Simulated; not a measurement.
**Ba on Au(111): change of the work function**

How does one ordered layer of Ba (fcc site) change the work function of Au(111), and what dipole does each adsorbate carry?

Calculated with an electronic-structure code; plane-wave DFT, PBE, built-in PAW.

**1. The structure**

The cell holds 4 atoms: 4 Au. Its edges and angles: a = 2.885 Å, b = 2.885 Å, c = 25.067 Å, α = 90.0°, β = 90.0°, γ = 60.0°. Vacuum lies along c.

Coordinates:

```cif
data_structure
_symmetry_space_group_name_H-M 'P 1'
_symmetry_Int_Tables_number 1
_cell_length_a 2.8850
_cell_length_b 2.8850
_cell_length_c 25.0668
_cell_angle_alpha 90.000
_cell_angle_beta 90.000
_cell_angle_gamma 60.000
_cell_volume 180.68
loop_
_atom_site_label
_atom_site_type_symbol
_atom_site_fract_x
_atom_site_fract_y
_atom_site_fract_z
_atom_site_occupancy
Au1 Au 0.00000 0.00000 0.35904 1
Au2 Au 0.33333 0.33333 0.45301 1
Au3 Au 0.66667 0.66667 0.54699 1
Au4 Au 0.00000 0.00000 0.64096 1
```

**2. The clean slab**

The bare slab comes first, as the zero from which every change is counted. The two lowest layers are held at bulk places and the upper ones relax. The dipole correction removes the false field that a one-sided slab makes across the periodic vacuum, so each face gets a flat vacuum level of its own.

Input file input.yaml:

```yaml
crystal:
  lattice:
    - [2.8849956672, 0.0, 0.0]
    - [1.4424978336, 2.4984795376, 0.0]
    - [0.0, 0.0, 25.0667672949]
  atoms:
    - { symbol: Au, position: [0.0, 0.0, 0.3590411118] }
    - { symbol: Au, position: [0.3333333333, 0.3333333333, 0.4530137039] }
    - { symbol: Au, position: [0.6666666667, 0.6666666667, 0.5469862961] }
    - { symbol: Au, position: [0.0, 0.0, 0.6409588882] }
kpoints:
  mp_grid: { grid: [12, 12, 1] }
hamiltonian:
  xc: pbe
scf:
  occupations: { method: fermi_dirac, width: 0.1 }
  convergence: { dr2_threshold: 1.0e-08 }
efield:
  axis: 3
  dipole_correction: true
  ramp_position: 0.97
  ramp_width: 0.06
relax:
  f_tol: 0.02
  max_steps: 60
  constraints: [{ sites: [0, 1] }]
output:
  write_potential: true
  write_density: true
  volumetric_format: npy
```

On the command line:

```bash
$ dft run input.yaml --threads 4 --pin off --max-ram 6144MiB --backend cpu --events-out ev --progress --plain --runs-dir out
```

Numbers of over 12 decimals in the logs are rounded to 6 here.

The log of the run:

```text
Engine: dft, aarch64-unknown-linux-gnu
Pseudopotentials: kind: paw
Pseudopotential: Au, paw, valence charge 19, recommended cutoff 420 eV (normal), Au.paw
Functional definition: PBE
  parameter kappa = 0.804
  parameter beta = 0.066725
  exchange = pbe_x(kappa = kappa, mu = beta*pi^2/3)
  correlation = pbe_c(beta = beta)
Crystal: 4 atoms, lattice volume = 180.684 Å³
Basis set: ecut = 420 eV, 3551 PW (Γ), exchange–correlation on 40×40×360 points (8 copies of the dense FFT grid, shifted against one another)
Bands: 46, of which v1, the nominal top of the filled ones, is band 38 counted from 1 (37 counted from 0)
Symmetry: 6 space group operations
k-points: 19 of 144 (time reversal used)
Non-local potential: Au, projectors of the file, l = 0: 3, l = 1: 2, l = 2: 2, l = 3: 1
PAW form: soft (Blöchl's): semilocal exchange-correlation on the pseudo side does not see the compensation charge
PAW one-centre angular grid: Au, 590 points (default); XC on 64 Gauss nodes
Initial density: superposition of atomic densities (neutral atoms: chi_scale 0, normalization atom), corrected by the library's trained network
Initial wavefunctions: pseudopotential atomic-orbital guess
Functional: x = pbe(κ = 0.804, μ = 0.219515), c = pbe(β = 0.066725)
SCF iter   1: F=—  HF=-52596.643584 eV  |F-HF|=—  |Δ(HF+E_count)|=         —  Δρ=2.65e-3  dr2=1.90e-1  ethr=1.77e-3  p=0.000 e·Å  D=2.37e-14 V/Å  ΔV_dip=-0.00 eV  dr2_dipole=3.36e-8  V_vac-E_F(+/−)=4.66/4.66 eV  ⟨swp⟩=8.5  Hψ=3805  notcnv=0  defer=13
efield: sawtooth ramp at fractional position 0.9700 (set: `efield.ramp_position`, or a place that a band, a saddle search or an elastic batch's reference lends), width 0.0600; the density the first Hamiltonian is built on has a dipole p = 0.000 e·Å; the dipole correction subtracts the counter field D = 2.37e-14 V/Å, which shifts the + side's vacuum level by -0.00 eV against the − side's; the planar-averaged density in the ramp window peaks in size at 8.1e-6 e/Å³
preconditioner: auto → LDOS  [metal: Δε(μ)=0.172 eV  Ē_g=9.110 eV  σ=0.100 eV  W_gap=0.38  n_scr=18 (ndim 8)  ℏωp=18.3 eV  f_vac=0.579  D(μ)=1.84/eV (n_scr^D=10)  β→1.0]
SCF iter   2: F=—  HF=-52596.644384 eV  |F-HF|=—  |Δ(HF+E_count)|=   8.00e-4  Δρ=2.54e-3  dr2=2.99e-2  ethr=2.50e-4  p=-0.000 e·Å  D=-4.26e-5 V/Å  ΔV_dip=0.00 eV  dr2_dipole=1.07e-8  V_vac-E_F(+/−)=5.15/5.15 eV  ⟨swp⟩=2.2  Hψ=1469  notcnv=0  defer=30
SCF iter   3: F=—  HF=-52596.638979 eV  |F-HF|=—  |Δ(HF+E_count)|=   5.40e-3  Δρ=5.04e-4  dr2=1.80e-3  ethr=3.94e-5  p=-0.000 e·Å  D=-1.46e-5 V/Å  ΔV_dip=0.00 eV  dr2_dipole=1.41e-8  V_vac-E_F(+/−)=5.06/5.05 eV  ⟨swp⟩=2.0  Hψ=1309  notcnv=0  defer=30
SCF iter   4: F=—  HF=-52596.638909 eV  |F-HF|=—  |Δ(HF+E_count)|=   6.97e-5  Δρ=2.39e-4  dr2=4.64e-4  ethr=2.37e-6  p=-0.000 e·Å  D=-5.97e-6 V/Å  ΔV_dip=0.00 eV  dr2_dipole=7.06e-11  V_vac-E_F(+/−)=5.08/5.08 eV  ⟨swp⟩=2.3  Hψ=1444  notcnv=0  defer=30
SCF iter   5: F=—  HF=-52596.638859 eV  |F-HF|=—  |Δ(HF+E_count)|=   5.07e-5  Δρ=6.27e-5  dr2=1.28e-5  ethr=6.10e-7  p=-0.000 e·Å  D=-2.83e-6 V/Å  ΔV_dip=0.00 eV  dr2_dipole=2.71e-11  V_vac-E_F(+/−)=5.09/5.09 eV  ⟨swp⟩=2.1  Hψ=1264  notcnv=0  defer=30
SCF iter   6: F=—  HF=-52596.638839 eV  |F-HF|=—  |Δ(HF+E_count)|=   2.00e-5  Δρ=1.93e-5  dr2=5.65e-7  ethr=1.68e-8  p=-0.000 e·Å  D=-1.46e-6 V/Å  ΔV_dip=0.00 eV  dr2_dipole=6.15e-11  V_vac-E_F(+/−)=5.09/5.09 eV  ⟨swp⟩=3.1  Hψ=1629  notcnv=0  defer=30
SCF iter   7: F=—  HF=-52596.638889 eV  |F-HF|=—  |Δ(HF+E_count)|=   5.02e-5  Δρ=6.30e-6  dr2=5.33e-8  ethr=7.43e-10  p=-0.000 e·Å  D=-6.57e-7 V/Å  ΔV_dip=0.00 eV  dr2_dipole=1.61e-11  V_vac-E_F(+/−)=5.09/5.09 eV  ⟨swp⟩=2.0  Hψ=1292  notcnv=0  defer=30
SCF iter   8: F=-52596.638889 eV  HF=-52596.638889 eV  |F-HF|=8.66e-9  |Δ(HF+E_count)|=   2.57e-7  Δρ=1.33e-6  dr2=2.76e-9  ethr=1.32e-11  p=-0.000 e·Å  D=-9.20e-8 V/Å  ΔV_dip=0.00 eV  dr2_dipole=5.08e-13  V_vac-E_F(+/−)=5.09/5.09 eV  ⟨swp⟩=10.6  Hψ=6254  notcnv=0
SCF 1 converged in 8 iterations: F = -52596.638889 eV  dr2 = 2.76e-9
  greatest PAW one-centre occupation: 1.000 electrons in one spin orbital (limit 2), on the Au atom at site 0 (counted from 0), in its partial waves of l = 0
relax step   1: F+E_penalty+E_count = -52596.63888925 eV  Δ(F+E_penalty+E_count) = +0.000e0 eV  max|allowed force component| = 4.529e-1 eV/Å  Δτ_max = 0.0000 Å  (8 SCF iters, accepted)
Initial density: handed on by an earlier stage of this run
Initial wavefunctions: those handed on with the density
iter 1 solved again at ethr=6.60e-5 eV; its pass at ethr=3.10e-3 eV (dr2=5.02e-2 eV) is discarded
SCF iter   1: F=—  HF=-52596.690385 eV  |F-HF|=—  |Δ(HF+E_count)|=         —  Δρ=5.26e-3  dr2=5.37e-2  ethr=6.60e-5  p=0.000 e·Å  D=2.10e-6 V/Å  ΔV_dip=-0.00 eV  dr2_dipole=6.16e-4  V_vac-E_F(+/−)=5.11/5.11 eV  ⟨swp⟩=2.0  Hψ=3735  notcnv=0  defer=19
efield: sawtooth ramp at fractional position 0.9700 (set: `efield.ramp_position`, or a place that a band, a saddle search or an elastic batch's reference lends), width 0.0600; the density the first Hamiltonian is built on has a dipole p = 0.000 e·Å; the dipole correction subtracts the counter field D = 2.10e-6 V/Å, which shifts the + side's vacuum level by -0.00 eV against the − side's; the planar-averaged density in the ramp window peaks in size at 1.2e-5 e/Å³
preconditioner: auto → LDOS  [metal: Δε(μ)=0.042 eV  Ē_g=9.104 eV  σ=0.100 eV  W_gap=0.10  n_scr=18 (ndim 8)  ℏωp=18.3 eV  f_vac=0.572  D(μ)=2.06/eV (n_scr^D=10)  β→1.0]
SCF iter   2: F=—  HF=-52596.694783 eV  |F-HF|=—  |Δ(HF+E_count)|=   4.40e-3  Δρ=3.93e-3  dr2=9.20e-2  ethr=6.60e-5  p=0.004 e·Å  D=3.99e-3 V/Å  ΔV_dip=-0.10 eV  dr2_dipole=1.25e-2  V_vac-E_F(+/−)=4.99/5.09 eV  ⟨swp⟩=2.4  Hψ=1486  notcnv=0  defer=19
SCF iter   3: F=—  HF=-52596.676923 eV  |F-HF|=—  |Δ(HF+E_count)|=   1.79e-2  Δρ=6.43e-4  dr2=3.08e-3  ethr=6.60e-5  p=-0.002 e·Å  D=-1.74e-3 V/Å  ΔV_dip=0.04 eV  dr2_dipole=9.43e-4  V_vac-E_F(+/−)=5.14/5.10 eV  ⟨swp⟩=2.1  Hψ=1442  notcnv=0  defer=19
SCF iter   4: F=—  HF=-52596.676895 eV  |F-HF|=—  |Δ(HF+E_count)|=   2.77e-5  Δρ=3.74e-4  dr2=7.20e-4  ethr=4.05e-6  p=-0.002 e·Å  D=-2.42e-3 V/Å  ΔV_dip=0.06 eV  dr2_dipole=5.96e-5  V_vac-E_F(+/−)=5.15/5.09 eV  ⟨swp⟩=2.1  Hψ=1311  notcnv=0  defer=22
SCF iter   5: F=—  HF=-52596.676747 eV  |F-HF|=—  |Δ(HF+E_count)|=   1.48e-4  Δρ=7.00e-5  dr2=3.56e-5  ethr=9.47e-7  p=-0.003 e·Å  D=-3.00e-3 V/Å  ΔV_dip=0.08 eV  dr2_dipole=5.36e-6  V_vac-E_F(+/−)=5.17/5.09 eV  ⟨swp⟩=2.1  Hψ=1300  notcnv=0  defer=22
[...]
efield: sawtooth ramp at fractional position 0.9700 (set: `efield.ramp_position`, or a place that a band, a saddle search or an elastic batch's reference lends), width 0.0600; the density the first Hamiltonian is built on has a dipole p = -0.003 e·Å; the dipole correction subtracts the counter field D = -2.99e-3 V/Å, which shifts the + side's vacuum level by +0.08 eV against the − side's; the planar-averaged density in the ramp window peaks in size at 1.1e-5 e/Å³
preconditioner: auto → LDOS  [metal: Δε(μ)=0.030 eV  Ē_g=9.090 eV  σ=0.100 eV  W_gap=0.07  n_scr=18 (ndim 8)  ℏωp=18.3 eV  f_vac=0.571  D(μ)=2.08/eV (n_scr^D=10)  β→1.0]
SCF iter   2: F=—  HF=-52596.680202 eV  |F-HF|=—  |Δ(HF+E_count)|=   4.92e-5  Δρ=1.03e-3  dr2=4.91e-3  ethr=7.51e-6  p=-0.001 e·Å  D=-1.07e-3 V/Å  ΔV_dip=0.03 eV  dr2_dipole=1.07e-3  V_vac-E_F(+/−)=5.12/5.09 eV  ⟨swp⟩=2.3  Hψ=1669  notcnv=0  defer=32
SCF iter   3: F=—  HF=-52596.679210 eV  |F-HF|=—  |Δ(HF+E_count)|=   9.93e-4  Δρ=1.75e-4  dr2=8.20e-5  ethr=6.46e-6  p=-0.003 e·Å  D=-2.60e-3 V/Å  ΔV_dip=0.07 eV  dr2_dipole=9.63e-6  V_vac-E_F(+/−)=5.16/5.09 eV  ⟨swp⟩=2.0  Hψ=1319  notcnv=0  defer=32
SCF iter   4: F=—  HF=-52596.679208 eV  |F-HF|=—  |Δ(HF+E_count)|=   1.73e-6  Δρ=6.40e-5  dr2=1.93e-5  ethr=1.08e-7  p=-0.003 e·Å  D=-2.59e-3 V/Å  ΔV_dip=0.06 eV  dr2_dipole=7.14e-6  V_vac-E_F(+/−)=5.15/5.09 eV  ⟨swp⟩=3.1  Hψ=1610  notcnv=0  defer=32
SCF iter   5: F=—  HF=-52596.679204 eV  |F-HF|=—  |Δ(HF+E_count)|=   3.76e-6  Δρ=3.22e-5  dr2=5.79e-6  ethr=2.54e-8  p=-0.003 e·Å  D=-2.71e-3 V/Å  ΔV_dip=0.07 eV  dr2_dipole=1.92e-6  V_vac-E_F(+/−)=5.16/5.09 eV  ⟨swp⟩=2.3  Hψ=1097  notcnv=0  defer=32
SCF iter   6: F=—  HF=-52596.679242 eV  |F-HF|=—  |Δ(HF+E_count)|=   3.76e-5  Δρ=7.79e-6  dr2=3.31e-7  ethr=7.61e-9  p=-0.003 e·Å  D=-2.76e-3 V/Å  ΔV_dip=0.07 eV  dr2_dipole=1.30e-7  V_vac-E_F(+/−)=5.16/5.09 eV  ⟨swp⟩=2.6  Hψ=1366  notcnv=0  defer=32
SCF iter   7: F=-52596.679242 eV  HF=-52596.679242 eV  |F-HF|=2.74e-8  |Δ(HF+E_count)|=   1.19e-9  Δρ=2.02e-6  dr2=8.84e-9  ethr=1.32e-11  p=-0.003 e·Å  D=-2.78e-3 V/Å  ΔV_dip=0.07 eV  dr2_dipole=7.29e-10  V_vac-E_F(+/−)=5.16/5.09 eV  ⟨swp⟩=9.0  Hψ=6701  notcnv=0
SCF 3 converged in 7 iterations: F = -52596.679242 eV  dr2 = 8.84e-9
relax step   3: F+E_penalty+E_count = -52596.67924179 eV  Δ(F+E_penalty+E_count) = -2.442e-3 eV  max|allowed force component| = 3.338e-2 eV/Å  Δτ_max = 0.0445 Å  (7 SCF iters, accepted)
SCF iter   1: F=—  HF=-52596.679314 eV  |F-HF|=—  |Δ(HF+E_count)|=         —  Δρ=2.15e-4  dr2=1.30e-4  ethr=1.62e-6  p=-0.003 e·Å  D=-2.78e-3 V/Å  ΔV_dip=0.07 eV  dr2_dipole=2.24e-5  V_vac-E_F(+/−)=5.16/5.09 eV  ⟨swp⟩=3.0  Hψ=1833  notcnv=0  defer=33
efield: sawtooth ramp at fractional position 0.9700 (set: `efield.ramp_position`, or a place that a band, a saddle search or an elastic batch's reference lends), width 0.0600; the density the first Hamiltonian is built on has a dipole p = -0.003 e·Å; the dipole correction subtracts the counter field D = -2.78e-3 V/Å, which shifts the + side's vacuum level by +0.07 eV against the − side's; the planar-averaged density in the ramp window peaks in size at 1.2e-5 e/Å³
preconditioner: auto → LDOS  [metal: Δε(μ)=0.025 eV  Ē_g=9.092 eV  σ=0.100 eV  W_gap=0.06  n_scr=18 (ndim 8)  ℏωp=18.3 eV  f_vac=0.571  D(μ)=2.08/eV (n_scr^D=10)  β→1.0]
SCF iter   2: F=—  HF=-52596.679308 eV  |F-HF|=—  |Δ(HF+E_count)|=   5.60e-6  Δρ=1.39e-4  dr2=8.08e-5  ethr=1.71e-7  p=-0.003 e·Å  D=-3.01e-3 V/Å  ΔV_dip=0.08 eV  dr2_dipole=1.10e-5  V_vac-E_F(+/−)=5.17/5.09 eV  ⟨swp⟩=2.6  Hψ=1757  notcnv=0  defer=33
SCF iter   3: F=—  HF=-52596.679289 eV  |F-HF|=—  |Δ(HF+E_count)|=   1.93e-5  Δρ=2.59e-5  dr2=1.41e-6  ethr=1.06e-7  p=-0.003 e·Å  D=-2.83e-3 V/Å  ΔV_dip=0.07 eV  dr2_dipole=1.28e-7  V_vac-E_F(+/−)=5.16/5.09 eV  ⟨swp⟩=2.0  Hψ=1266  notcnv=0  defer=33
SCF iter   4: F=—  HF=-52596.679345 eV  |F-HF|=—  |Δ(HF+E_count)|=   5.59e-5  Δρ=7.47e-6  dr2=1.30e-7  ethr=1.86e-9  p=-0.003 e·Å  D=-2.85e-3 V/Å  ΔV_dip=0.07 eV  dr2_dipole=3.26e-9  V_vac-E_F(+/−)=5.16/5.09 eV  ⟨swp⟩=2.8  Hψ=1607  notcnv=0  defer=33
SCF iter   5: F=-52596.679345 eV  HF=-52596.679345 eV  |F-HF|=1.65e-8  |Δ(HF+E_count)|=   1.93e-9  Δρ=1.59e-6  dr2=5.86e-9  ethr=1.32e-11  p=-0.003 e·Å  D=-2.84e-3 V/Å  ΔV_dip=0.07 eV  dr2_dipole=1.52e-10  V_vac-E_F(+/−)=5.16/5.09 eV  ⟨swp⟩=8.5  Hψ=6506  notcnv=0
SCF 4 converged in 5 iterations: F = -52596.679345 eV  dr2 = 5.86e-9
relax step   4: F+E_penalty+E_count = -52596.67934504 eV  Δ(F+E_penalty+E_count) = -1.032e-4 eV  max|allowed force component| = 3.323e-4 eV/Å  Δτ_max = 0.0072 Å  (5 SCF iters, accepted)
NSCF: frozen V_eff on 19 k-points
the band table was solved once a step of the walk had ended and its energy, with any forces and stress, was formed, with the checks that follow a solve (4847 applications of the Hamiltonian). They found nothing against the state; the energy, forces and stress were not computed again (output.eigenvalues in the input reference)
WARN: The input density's exchange-correlation potential varies sharply where the density is thin. Do not read a vacuum level from v_tot or v_xc, or from such a field of the output density. On a cell that repeats whose density bears no net charge and no dipole along the vacuum's axis use v_es (v_loc + v_h of the components); under efield.dipole_correction with no amplitude use v_es + v_field, which holds any external [...]
SCF converged after 5 iterations
Free energy (F): -52596.679345 eV
Harris-Foulkes:  -52596.679345 eV  (|F-HF|=1.65e-8)
Internal energy: -52596.616976 eV  (E = F + TS)
E sigma→0 (E₀):  -52596.648161 eV
Entropy (-TS):   -0.062369 eV (-15.592 meV/atom)
Fermi energy:    4.576791 eV
Dipole field:    D = -0.002861 V/Å  (p = -0.002857 e·Å, saw-weighted, corrected)
Work function:   Φ+ = 5.1611 eV   Φ− = 5.0894 eV
Levels:          The Fermi level and band energies are counted from a zero that moves with the ramp; work functions are not
--- Per-component energies (eV) ---
  E_band       = -2028.269011
  E_kinetic    = 2417.174751
  E_local      = -123812.546977  (includes V_loc(G=0)·N_el)
  E_nonlocal   = 297.482364
  E_hartree    = 60807.442107
  E_xc         = -909.996381
  E_vxc        = -1098.008811  (∫ρ·V_xc dr)
  E_paw        = -38827.364876  (= ΣΔE_a)
  E_vpaw       = -1447.265215  (= ΣTr[D̂ρ^β])
  E_aug_tail   = 0.005791  (compensation charges beyond the density's cutoff)
  E_efield     = 0.000004  (sawtooth field / dipole correction)
  E_vefield    = 0.016683  (∫n·V_field dr)
  E_ewald      = 47431.186242
  E_smearing   = -0.062369  (= −TS)
  E_closure    = 0.000000  (closes the sum)
  Σ components = -52596.679345   (vs F -52596.679345, Δ=0.00e0)
--- Forces (eV/Å), atoms counted from 1 ---
  atom   1  Au    -0.00000000     0.00000000    -0.46100372
  atom   2  Au     0.00000000    -0.00000000     0.46099678
  atom   3  Au     0.00000000    -0.00000000    -0.00028478
  atom   4  Au     0.00000000    -0.00000000     0.00033228
  max |Σ_I F_I| component: 4.06e-5 eV/Å
--- Band table (eV; the first three rows and the last of 19) ---
  k-point 0: bands = [... 34 lower, 1.7691, 2.2535, 2.2535, 2.5120, 2.5120, 3.2454, 4.5875, 8.8871, ... 4 higher]
  k-point 1: bands = [... 34 lower, 1.7913, 1.9875, 2.2470, 2.3346, 2.5176, 3.6533, 5.1813, 8.9999, ... 4 higher]
  k-point 2: bands = [... 34 lower, 1.7371, 1.7451, 2.2250, 2.5297, 2.6213, 4.3338, 6.3960, 9.3547, ... 4 higher]
  k-point 18: bands = [... 34 lower, 2.3516, 2.3787, 7.4935, 7.5162, 7.5524, 8.1112, 9.4211, 9.4522, ... 4 higher]
--- Relaxed structure (4 steps of the walk, 4 accepted, 0 SCFs on fresh bases) ---
  F+E_penalty+E_count = -52596.67934504 eV   max|allowed force component| = 3.323e-4 eV/Å
  atoms:
    - { symbol: Au, position: [0.0, 0.0, 0.359041] }
    - { symbol: Au, position: [0.333333, 0.333333, 0.453014] }
    - { symbol: Au, position: [0.666667, 0.666667, 0.550234] }
    - { symbol: Au, position: [1.4451656389014542e-17, 0, 0.649948] }
```

Wall time 11 s (4 threads of Arm Neoverse V2, shared host); peak memory 0.51 GiB.

Relaxation path:

```
step  energy less that of the first step (eV)  largest force component (eV/Å)
   1                                   0.0000                          0.4529
   2                                  -0.0379                          0.1601
   3                                  -0.0404                          0.0334
   4                                  -0.0405                          0.0003
```

Forces are held to the 6 operations that the run works with; a distortion that breaks them can't arise in this run.

The atoms that moved most (Å):

```
atom     dx     dy     dz  length
 Au4  0.000  0.000  0.225   0.225
 Au3  0.000  0.000  0.081   0.081
```

The relaxed structure:

```xyz
4
Lattice="2.8850 0.0000 0.0000 1.4425 2.4985 0.0000 0.0000 0.0000 25.0668" Properties=species:S:1:pos:R:3
Au    0.0000    0.0000    9.0000
Au    1.4425    0.8328   11.3556
Au    2.8850    1.6657   13.7926
Au    0.0000    0.0000   16.2921
```

This step gave:

| Quantity | Value |
| --- | --- |
| energy at zero smearing | -52596.6482 eV |
| work function, upper face | 5.161 eV |
| work function, lower face | 5.089 eV |
| dipole along the normal | -0.002857 e·Å |
| step between the vacuum levels | 0.07172 eV |

Running mean over 2.356 Å of the planar mean; the ramp of the sawtooth is left out. The electron's electrostatic potential energy less the Fermi level by z:

```
z (Å)  electron's electrostatic potential energy less the Fermi level (eV)
  3.5                                                                 5.09
  4.0                                                                 5.09
  4.5                                                                 5.09
  5.0                                                                 5.09
  5.5                                                                 5.07
  6.0                                                                 5.03
  6.5                                                                 4.84
  7.0                                                                 4.02
  7.5                                                                 1.06
  8.0                                                                -3.47
  8.5                                                                -7.10
  9.0                                                                -8.30
  9.5                                                                -8.57
 10.0                                                                -8.66
 10.5                                                                -8.70
 11.0                                                                -8.73
 11.5                                                                -8.66
 12.0                                                                -8.28
 12.5                                                                -8.00
 13.0                                                                -8.13
 13.5                                                                -8.52
 14.0                                                                -8.47
 14.5                                                                -7.78
 15.0                                                                -7.31
 15.5                                                                -7.54
 16.0                                                                -8.13
 16.5                                                                -7.87
 17.0                                                                -5.77
 17.5                                                                -1.46
 18.0                                                                 2.69
 18.5                                                                 4.60
 19.0                                                                 5.02
 19.5                                                                 5.13
 20.0                                                                 5.15
 20.5                                                                 5.16
 21.0                                                                 5.16
 21.5                                                                 5.16
 22.0                                                                 5.16
```

The relaxation took 4 steps and lowered the energy by 0.040 eV; the largest force on the free atoms ends at 3.3e-4 eV/Å.

The work function of the upper face is 5.16 eV.

[end of part 1 of 2]

[Logs are printed without paths, hosts, clocks, repeated set-up lines and the standing remarks that a program may print on its own settings, such as how far it seeks lower states.]

[Hosts, paths, dates, database ids (printed as entryN), source tags and the programs' standing remarks are cut or masked in the printed files.]

[Maps of the electrostatic potential energy from the program leave out the sawtooth potential of an applied field or a dipole correction, so their vacuum need not be flat; planar profiles and work functions include it.]
